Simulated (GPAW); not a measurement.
# Ag chain with one C atom in line: current against bias, fitted and tested on a withheld row

System: Ag chain with one C atom in line, 14 Ag and 1 C in the cell. Cell as run: a = 9.000, b = 9.000, c = 38.408 Å, angles 90.0, 90.0, 90.0°, 15 atoms. From the study “Geometry or basis: what sets the conductance of a Ag chain with one C atom in line”.

Method: GPAW LCAO, PAW setups; relaxation of the junction within the symmetry of its start, lead ends held; GPAW LCAO, PAW setups; Landauer transmission from Green's functions with principal layers (ASE), zero bias (GPAW 26.7.0). Settings shared by all rows: DZP basis, PBE, grid spacing 0.2 Å, smearing width 0.1 eV, energies (-2, 2, 0.025) eV, broadening 0.0001 eV, 1×1×2 SCF mesh, 11 k-points along the leads, period 10.64 Å, temperature 300 K. The leads kept an estimated spacing and the cell its length, so the junction may be under some tension or compression. The geometry comes from the orbital basis, which tends to overbind, and kept the symmetry of the start, so a structure of lower symmetry may lie lower. The currents use the zero-bias T(E) throughout, which holds only while the bias is small against the distance to the nearest feature.

Current through one cell, from the zero-bias transmission. not self-consistent under bias; the bias window is split evenly.

Results; the value marked ? is withheld:

```csv
bias (V),current (μA)
0.1,5.44
0.2,10.87
0.5,26.83
1,?
1.5,75.91
2,99.62
```

Q: Choose a law, fit it, and give the withheld current (bias = 1 V).

**Law.** With a transmission fixed at zero bias and a window split evenly, the current is odd in the bias: the first term is the conductance and the next ones follow the change of the transmission across the window. In symbols, I = c1 V + c3 V³ + c5 V⁵, with current in μA.

**Fit.** Least squares on 5 rows gives c1 = 54.2541, c3 = -2.2779 and c5 = 0.29174.

```csv
bias (V),computed,fit,computed − fit
0.1,5.44,5.423,0.017
0.2,10.87,10.833,0.037
0.5,26.83,26.851,-0.021
1.5,75.91,75.909,0.001
2,99.62,99.621,-0.001
```

In this fit the linear term is a conductance of 0.7 G₀ (G₀ = 77.48 μS).

**Prediction.** At bias = 1 V the law predicts 52.268 μA. The computed value is 51.93 μA, 0.338 below the prediction (0.6 % of it). The row lies between fitted rows, so this is an interpolation. The miss is 16 times the rms residual of the fit, 0.021.

The run (GPAW, transmission, PBE, LCAO, Ag14C, 15 atoms, k-mesh 1×1×2, basis dzp, transverse mesh 1×1) took 1.8 min on 1 thread of Arm Neoverse V2, shared host.

[Logs are printed without paths, hosts, clocks, repeated set-up lines and the standing remarks that a program may print on its own settings, such as how far it seeks lower states.]

[Hosts, paths, dates, database ids (printed as entryN), source tags and the programs' standing remarks are cut or masked in the printed files.]
